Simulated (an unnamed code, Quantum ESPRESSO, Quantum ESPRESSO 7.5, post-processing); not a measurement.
## W(110), 4 layers, one monolayer of O on longbridge sites against a metal electrode

Wanted: the capacitance of W(110), 4 layers, one monolayer of O on longbridge sites by the effective screening medium.

Calculated with Quantum ESPRESSO 7.5; plane-wave DFT, PBE, GBRV ultrasoft pseudopotentials (geometry by the unnamed code with PAW datasets; geometry under PBE).

Most raw output is cut from this account.

### Step 1. The structure

The cell holds 5 atoms: 4 W and 1 O. Its edges and angles: a = 2.737 Å, b = 2.737 Å, c = 24.703 Å, α = 90.0°, β = 90.0°, γ = 70.5°. It derives from W. Vacuum lies along c.

### Step 2. Geometry from the unnamed code

The geometry comes first, from a plane-wave PAW code, so that the later runs on this slab share one structure.

File input.yaml:

```yaml
crystal:
  lattice:
    - [2.2344574285, -1.58, 0.0]
    - [2.2344574285, 1.58, 0.0]
    - [0.0, 0.0, 24.7033722856]
  atoms:
    - { symbol: W, position: [0.0, 0.0, 0.3157463649] }
    - { symbol: W, position: [0.5, 0.5, 0.4061978791] }
    - { symbol: W, position: [0.0, 0.0, 0.4966493933] }
    - { symbol: W, position: [0.5, 0.5, 0.5871009074] }
    - { symbol: O, position: [0.0, 0.0, 0.653641464] }
kpoints:
  mp_grid: { grid: [10, 10, 1] }
hamiltonian:
  xc: pbe
scf:
  occupations: { method: fermi_dirac, width: 0.1 }
  convergence: { dr2_threshold: 1.0e-08 }
efield:
  axis: 3
  dipole_correction: true
  ramp_position: 0.97
  ramp_width: 0.04
relax:
  f_tol: 0.01
  constraints: [{ sites: [0, 1] }]
output:
  write_potential: true
  write_density: true
  volumetric_format: npy
```

Command:

```sh
$ dft run input.yaml --threads 2 --pin off --max-ram 4096MiB --backend cpu --events-out ev --progress --plain --runs-dir out
```

Elapsed: 57 s, on 2 threads of Arm Neoverse V1, shared host; peak memory 0.48 GiB; 1.9 min of CPU time.

Relaxation path:

| step | energy less that of the first step (eV) | largest force component (eV/Å) |
| --- | --- | --- |
| 1 | 0.0000 | 5.2269 |
| 2 | -1.2293 | 1.0241 |
| 3 | -1.2383 | 1.4486 |
| 4 | -1.2995 | 0.1291 |
| 5 | -1.3001 | 0.0374 |
| 6 | -1.3002 | 0.0008 |

Forces are held to the 4 operations that the run works with; a distortion that breaks them can't arise in this run.

The atoms that moved most (Å):

| atom | dx | dy | dz | length |
| --- | --- | --- | --- | --- |
| O5 | 0.000 | 0.000 | -0.333 | 0.333 |
| W4 | 0.000 | 0.000 | 0.109 | 0.109 |
| W3 | 0.000 | 0.000 | 0.046 | 0.046 |

The relaxation lowers the energy by 260 meV an atom. Held were the atoms numbered 1 and 2; the forces quoted are those on the free ones.

Numbers from this step:

- free energy: -42104.4378 eV
- energy at zero smearing: -42104.3953 eV
- smearing term TS: 0.08517 eV
- Fermi energy: 5.448 eV
- symmetry operations: 4
- work function of the upper face: 5.843 eV
- work function of the lower face: 4.887 eV
- dipole along the normal: -0.03728 e·Å

### Step 3. Ground state: charge -0.0212 e

ESM with bc3 puts vacuum below and a metal electrode at the cell's upper end, z = c/2, which holds the counter charge and sets the zero of potential. tot_charge counts missing electrons, so a negative value adds electrons. The energies and forces that the log prints for charged cells are not used here.

Level of this step: plane-wave DFT, PBE, GBRV ultrasoft pseudopotentials (Quantum ESPRESSO 7.5).

File q0.in:

```
&control
  prefix = 'q0'
  outdir = './out'
  pseudo_dir = './pseudo'
  calculation = 'scf'
  tprnfor = .true.
/
&system
  ibrav = 0
  nat = 5
  ntyp = 2
  ecutwfc = 40
  ecutrho = 200
  occupations = 'smearing'
  smearing = 'mv'
  degauss = 0.02
  assume_isolated = 'esm'
  esm_bc = 'bc3'
  tot_charge = -0.0212
/
&electrons
  conv_thr = 1e-08
  mixing_beta = 0.4
  electron_maxstep = 120
  mixing_mode = 'local-TF'
/
ATOMIC_SPECIES
  W   183.8400  w_pbe_v1.2.uspp.F.UPF
  O   15.9990  o_pbe_v1.2.uspp.F.UPF
CELL_PARAMETERS angstrom
  2.23445742850000 -1.58000000000000 0.00000000000000
  2.23445742850000 1.58000000000000 0.00000000000000
  0.00000000000000 0.00000000000000 24.70337228560000
ATOMIC_POSITIONS crystal
  W   0.000000000000 0.000000000000 -0.033558532258
  W   0.500000000000 0.500000000000 0.056892981942
  W   -0.000000000000 0.000000000000 0.149203240798
  W   0.500000000000 0.500000000000 0.242195957821
  O   0.000000000000 -0.000000000000 0.290859435410
K_POINTS automatic
  10 10 1 0 0 0
```

Command:

```sh
$ OMP_NUM_THREADS=1 mpirun -n 2 pw.x -nk 2 -in q0.in > q0.out
```

This step gave:

| Item | Value |
| --- | --- |
| Fermi energy | -3.300 eV |
| vacuum line at the lower end of the cell, over the Fermi level | 4.881 eV |
| slope of the potential above | -0.5437 eV/Å |
| vacuum line at the upper end of the cell, over the Fermi level | 3.299 eV |

Electrostatic potential energy of an electron; zero at the Fermi level. Table of potential energy, planar mean by z:

| z (Å) | potential energy, planar mean (eV) |
| --- | --- |
| -12.0 | 4.88 |
| -11.5 | 4.88 |
| -11.0 | 4.88 |
| -10.5 | 4.88 |
| -10.0 | 4.88 |
| -9.5 | 4.88 |
| -9.0 | 4.88 |
| -8.5 | 4.88 |
| -8.0 | 4.88 |
| -7.5 | 4.88 |
| -7.0 | 4.88 |
| -6.5 | 4.88 |
| -6.0 | 4.88 |
| -5.5 | 4.88 |
| -5.0 | 4.88 |
| -4.5 | 4.87 |
| -4.0 | 4.85 |
| -3.5 | 4.76 |
| -3.0 | 4.49 |
| -2.5 | 3.56 |
| -2.0 | 0.573 |
| -1.5 | -7.57 |
| -1.0 | -14.7 |
| -0.5 | -13.2 |
| 0.0 | -5.13 |
| 0.5 | -4.23 |
| 1.0 | -12.7 |
| 1.5 | -15.6 |
| 2.0 | -9.46 |
| 2.5 | -2.61 |
| 3.0 | -7.79 |
| 3.5 | -15.0 |
| 4.0 | -13.9 |
| 4.5 | -5.45 |
| 5.0 | -3.34 |
| 5.5 | -12.0 |
| 6.0 | -16.7 |
| 6.5 | -13.0 |
| 7.0 | -11.4 |
| 7.5 | -3.66 |
| 8.0 | 4.18 |
| 8.5 | 5.15 |
| 9.0 | 5.08 |
| 9.5 | 4.84 |
| 10.0 | 4.57 |
| 10.5 | 4.30 |
| 11.0 | 4.03 |
| 11.5 | 3.76 |
| 12.0 | 3.49 |

The run needed 53 iterations to bring the estimated error under 1e-08 Ry.

Inside the slab this potential holds the local part of the pseudopotentials, which can be repulsive at the nuclei; only its value in the vacuum has a meaning of its own.

Gauss's law asks for a slope of 180.95 q/A = -0.543 eV/Å in the gap; the run gives -0.544.

### Step 4. Ground state: charge -0.0106 e

The charge is stepped; where the run before has converged, its density is the start.

q1.in is the input of step 3 with these lines changed:

```diff
@@ -1,3 +1,3 @@
 &control
-  prefix = 'q0'
+  prefix = 'q1'
   outdir = './out'
@@ -18,3 +18,3 @@
   esm_bc = 'bc3'
-  tot_charge = -0.0212
+  tot_charge = -0.0106
 /
@@ -25,2 +25,3 @@
   mixing_mode = 'local-TF'
+  startingpot = 'file'
 /
```

Command:

```sh
$ cp -r out/q0.save out/q1.save
$ OMP_NUM_THREADS=1 mpirun -n 2 pw.x -nk 2 -in q1.in > q1.out
```

This step gave:

| Quantity | Value |
| --- | --- |
| Fermi energy | -4.563 eV |
| vacuum line at the lower end of the cell, over the Fermi level | 4.879 eV |
| slope of the potential above | -0.2718 eV/Å |
| vacuum line at the upper end of the cell, over the Fermi level | 4.563 eV |

The electrode's potential over the Fermi level goes from 3.299 to 4.563 eV, the far face's from 4.881 to 4.879 eV.

### Step 5. Self-consistent run

q2.in is the input of step 4 with these lines changed:

```diff
@@ -1,3 +1,3 @@
 &control
-  prefix = 'q1'
+  prefix = 'q2'
   outdir = './out'
@@ -18,3 +18,3 @@
   esm_bc = 'bc3'
-  tot_charge = -0.0106
+  tot_charge = 0.0
 /
```

Command:

```sh
$ cp -r out/q1.save out/q2.save
$ OMP_NUM_THREADS=1 mpirun -n 2 pw.x -nk 2 -in q2.in > q2.out
```

Read from the output:

| Item | Value |
| --- | --- |
| Fermi energy | -5.832 eV |
| vacuum line at the lower end of the cell, over the Fermi level | 4.875 eV |
| slope of the potential above | 9.21e-5 eV/Å |
| vacuum line at the upper end of the cell, over the Fermi level | 5.832 eV |

The run needed 26 iterations to bring the estimated error under 1e-08 Ry.

The electrode's potential over the Fermi level goes from 4.563 to 5.832 eV, the far face's from 4.879 to 4.875 eV.

### Step 6. Ground state: charge 0.0106 e

q3.in is the input of step 5 with these lines changed:

```diff
@@ -1,3 +1,3 @@
 &control
-  prefix = 'q2'
+  prefix = 'q3'
   outdir = './out'
@@ -18,3 +18,3 @@
   esm_bc = 'bc3'
-  tot_charge = 0.0
+  tot_charge = 0.0106
 /
```

Command:

```sh
$ cp -r out/q2.save out/q3.save
$ OMP_NUM_THREADS=1 mpirun -n 2 pw.x -nk 2 -in q3.in > q3.out
```

This step gave:

```
Fermi energy                                                   : -7.104 eV
vacuum line at the lower end of the cell, over the Fermi level : 4.877 eV
slope of the potential above                                   : 0.2720 eV/Å
vacuum line at the upper end of the cell, over the Fermi level : 7.104 eV
```

The electrode's potential over the Fermi level goes from 5.832 to 7.104 eV, the far face's from 4.875 to 4.877 eV.

### Step 7. Ground state: charge 0.0212 e

q4.in is the input of step 6 with these lines changed:

```diff
@@ -1,3 +1,3 @@
 &control
-  prefix = 'q3'
+  prefix = 'q4'
   outdir = './out'
@@ -18,3 +18,3 @@
   esm_bc = 'bc3'
-  tot_charge = 0.0106
+  tot_charge = 0.0212
 /
```

Command:

```sh
$ cp -r out/q3.save out/q4.save
$ OMP_NUM_THREADS=1 mpirun -n 2 pw.x -nk 2 -in q4.in > q4.out
```

This step gave:

| Property | Result |
| --- | --- |
| Fermi energy | -8.382 eV |
| slope of the potential above | 0.5439 eV/Å |
| vacuum line at the upper end of the cell, over the Fermi level | 8.382 eV |

The electrode's potential over the Fermi level goes from 7.104 to 8.382 eV, the far face's from 4.877 to 4.877 eV.

### Step 8. Self-consistent run: charge 0.0424 e

q5.in is the input of step 7 with these lines changed:

```diff
@@ -1,3 +1,3 @@
 &control
-  prefix = 'q4'
+  prefix = 'q5'
   outdir = './out'
@@ -18,3 +18,3 @@
   esm_bc = 'bc3'
-  tot_charge = 0.0212
+  tot_charge = 0.0424
 /
```

Command:

```sh
$ cp -r out/q4.save out/q5.save
$ OMP_NUM_THREADS=1 mpirun -n 2 pw.x -nk 2 -in q5.in > q5.out
```

This step gave:

* Fermi energy: -10.94 eV
* vacuum line at the lower end of the cell, over the Fermi level: 4.871 eV
* slope of the potential above: 1.088 eV/Å
* vacuum line at the upper end of the cell, over the Fermi level: 10.95 eV

The electrode's potential over the Fermi level goes from 8.382 to 10.945 eV, the far face's from 4.877 to 4.871 eV.

Gauss's law asks for a slope of 180.95 q/A = 1.087 eV/Å in the gap; the run gives 1.088.

Each curve counts from the Fermi level of its own run.

The potential energy (potential at -0.0212 e) oscillates, so the rows of the table below give means over windows of 2.29 Å about each position, cut where the curve ends. Its maxima inside the range that stand out by 2 % of the span (Å: eV): 0.2: -2.84, 2.5: -2.51, 4.8: -2.37, 8.6: 5.17. Its minima: -0.8: -15.3, 1.4: -15.8, 3.7: -15.8, 6.1: -16.7.

The runs together. Table of potential energy by z; means over each step:

| z (Å) | potential at -0.0212 e (eV) | potential at -0.0106 e (eV) | potential at 0 e (eV) | potential at 0.0106 e (eV) | potential at 0.0212 e (eV) | potential at 0.0424 e (eV) |
| --- | --- | --- | --- | --- | --- | --- |
| -11.21 | 4.88 | 4.88 | 4.88 | 4.88 | 4.88 | 4.87 |
| -8.91 | 4.88 | 4.88 | 4.88 | 4.88 | 4.88 | 4.87 |
| -6.62 | 4.88 | 4.88 | 4.87 | 4.88 | 4.88 | 4.87 |
| -4.33 | 4.84 | 4.83 | 4.83 | 4.83 | 4.83 | 4.83 |
| -2.04 | -2.07 | -2.07 | -2.07 | -2.07 | -2.07 | -2.07 |
| 0.25 | -9.70 | -9.70 | -9.70 | -9.70 | -9.70 | -9.70 |
| 2.54 | -9.56 | -9.56 | -9.56 | -9.56 | -9.55 | -9.55 |
| 4.83 | -9.67 | -9.66 | -9.66 | -9.65 | -9.64 | -9.63 |
| 7.12 | -7.20 | -7.15 | -7.09 | -7.04 | -6.98 | -6.86 |
| 9.41 | 4.83 | 5.30 | 5.77 | 6.25 | 6.73 | 7.69 |
| 11.70 | 3.82 | 4.82 | 5.83 | 6.84 | 7.86 | 9.90 |

### Step 9. Potential against charge, and the capacitance

Read from the output:

| Item | Value |
| --- | --- |
| mean capacitance (straight-line fit) | 1.887 μF/cm² |
| effective gap ε₀/C | 4.691 Å |

Table of electrode's potential less the Fermi level by charge of the slab:

| charge of the slab (1e13 e/cm²) | electrode's potential less the Fermi level (eV) |
| --- | --- |
| -3.00 | 3.30 |
| -1.50 | 4.56 |
| 0.00 | 5.83 |
| 1.50 | 7.10 |
| 3.00 | 8.38 |
| 6.00 | 10.9 |

Differential capacitance against charge of the slab:

| charge of the slab (1e13 e/cm²) | differential capacitance (μF/cm²) |
| --- | --- |
| -2.25 | 1.90 |
| -0.75 | 1.90 |
| 0.75 | 1.89 |
| 2.25 | 1.88 |
| 4.50 | 1.88 |

### Step 10. Self-consistent run: constant Fermi level -4.5 eV

GC-SCF turns the question round: the Fermi level is set (gcscf_mu, against the electrode) and the charge is found.

mu0.in is the input of step 8 with these lines changed:

```diff
@@ -1,3 +1,3 @@
 &control
-  prefix = 'q5'
+  prefix = 'mu0'
   outdir = './out'
@@ -18,10 +18,14 @@
   esm_bc = 'bc3'
-  tot_charge = 0.0424
+  lgcscf = .true.
+  gcscf_mu = -4.5
+  gcscf_conv_thr = 0.001
 /
 &electrons
-  conv_thr = 1e-08
-  mixing_beta = 0.4
-  electron_maxstep = 120
-  mixing_mode = 'local-TF'
-  startingpot = 'file'
+  conv_thr = 1e-09
+  mixing_beta = 0.2
+  electron_maxstep = 160
+  mixing_mode = 'TF'
+  diagonalization = 'rmm-davidson'
+  diago_rmm_conv = .false.
+  diago_full_acc = .true.
 /
```

Command:

```sh
$ OMP_NUM_THREADS=1 mpirun -n 2 pw.x -nk 2 -in mu0.in > mu0.out
```

Numbers from this step:

* Fermi energy: -4.500 eV
* charge found by GC-SCF: -0.01115 e
* vacuum line at the lower end of the cell, over the Fermi level: 4.887 eV
* slope of the potential above: -0.2860 eV/Å
* vacuum line at the upper end of the cell, over the Fermi level: 4.500 eV

The potential energy, planar mean oscillates, so the rows of the table below give means over windows of 2.29 Å about each position, cut where the curve ends. Its maxima inside the range that stand out by 2 % of the span (Å: eV): 0.2: -2.83, 2.5: -2.50, 4.8: -2.36, 8.8: 5.44. Its minima: -0.8: -15.3, 1.4: -15.8, 3.7: -15.8, 6.1: -16.7.

Electrostatic potential energy of an electron; zero at the Fermi level. Potential energy, planar mean against z; means over each step:

| z (Å) | potential energy, planar mean (eV) |
| --- | --- |
| -11.21 | 4.89 |
| -8.91 | 4.89 |
| -6.62 | 4.89 |
| -4.33 | 4.84 |
| -2.04 | -2.06 |
| 0.25 | -9.70 |
| 2.54 | -9.56 |
| 4.83 | -9.66 |
| 7.12 | -7.15 |
| 9.41 | 5.28 |
| 11.70 | 4.77 |

Gauss's law asks for a slope of 180.95 q/A = -0.286 eV/Å in the gap; the run gives -0.286.

### Step 11. SCF with pw.x: constant Fermi level -4.0 eV

mu1.in is the input of step 10 with these lines changed:

```diff
@@ -1,3 +1,3 @@
 &control
-  prefix = 'mu0'
+  prefix = 'mu1'
   outdir = './out'
@@ -19,3 +19,3 @@
   lgcscf = .true.
-  gcscf_mu = -4.5
+  gcscf_mu = -4.0
   gcscf_conv_thr = 0.001
```

Command:

```sh
$ OMP_NUM_THREADS=1 mpirun -n 2 pw.x -nk 2 -in mu1.in > mu1.out
```

Read from the output:

```
Fermi energy                                                   : -4.000 eV
charge found by GC-SCF                                         : -0.01532 e
slope of the potential above                                   : -0.3929 eV/Å
vacuum line at the upper end of the cell, over the Fermi level : 4.000 eV
```

Gauss's law asks for a slope of 180.95 q/A = -0.393 eV/Å in the gap; the run gives -0.393.

[end of part 1 of 2]

[Logs are printed without paths, hosts, clocks, repeated set-up lines and the standing remarks that a program may print on its own settings, such as how far it seeks lower states.]

[Hosts, paths, dates, database ids (printed as entryN), source tags and the programs' standing remarks are cut or masked in the printed files.]

[Maps of the electrostatic potential energy from the unnamed code leave out the sawtooth potential of an applied field or a dipole correction, so their vacuum need not be flat; planar profiles and work functions include it.]
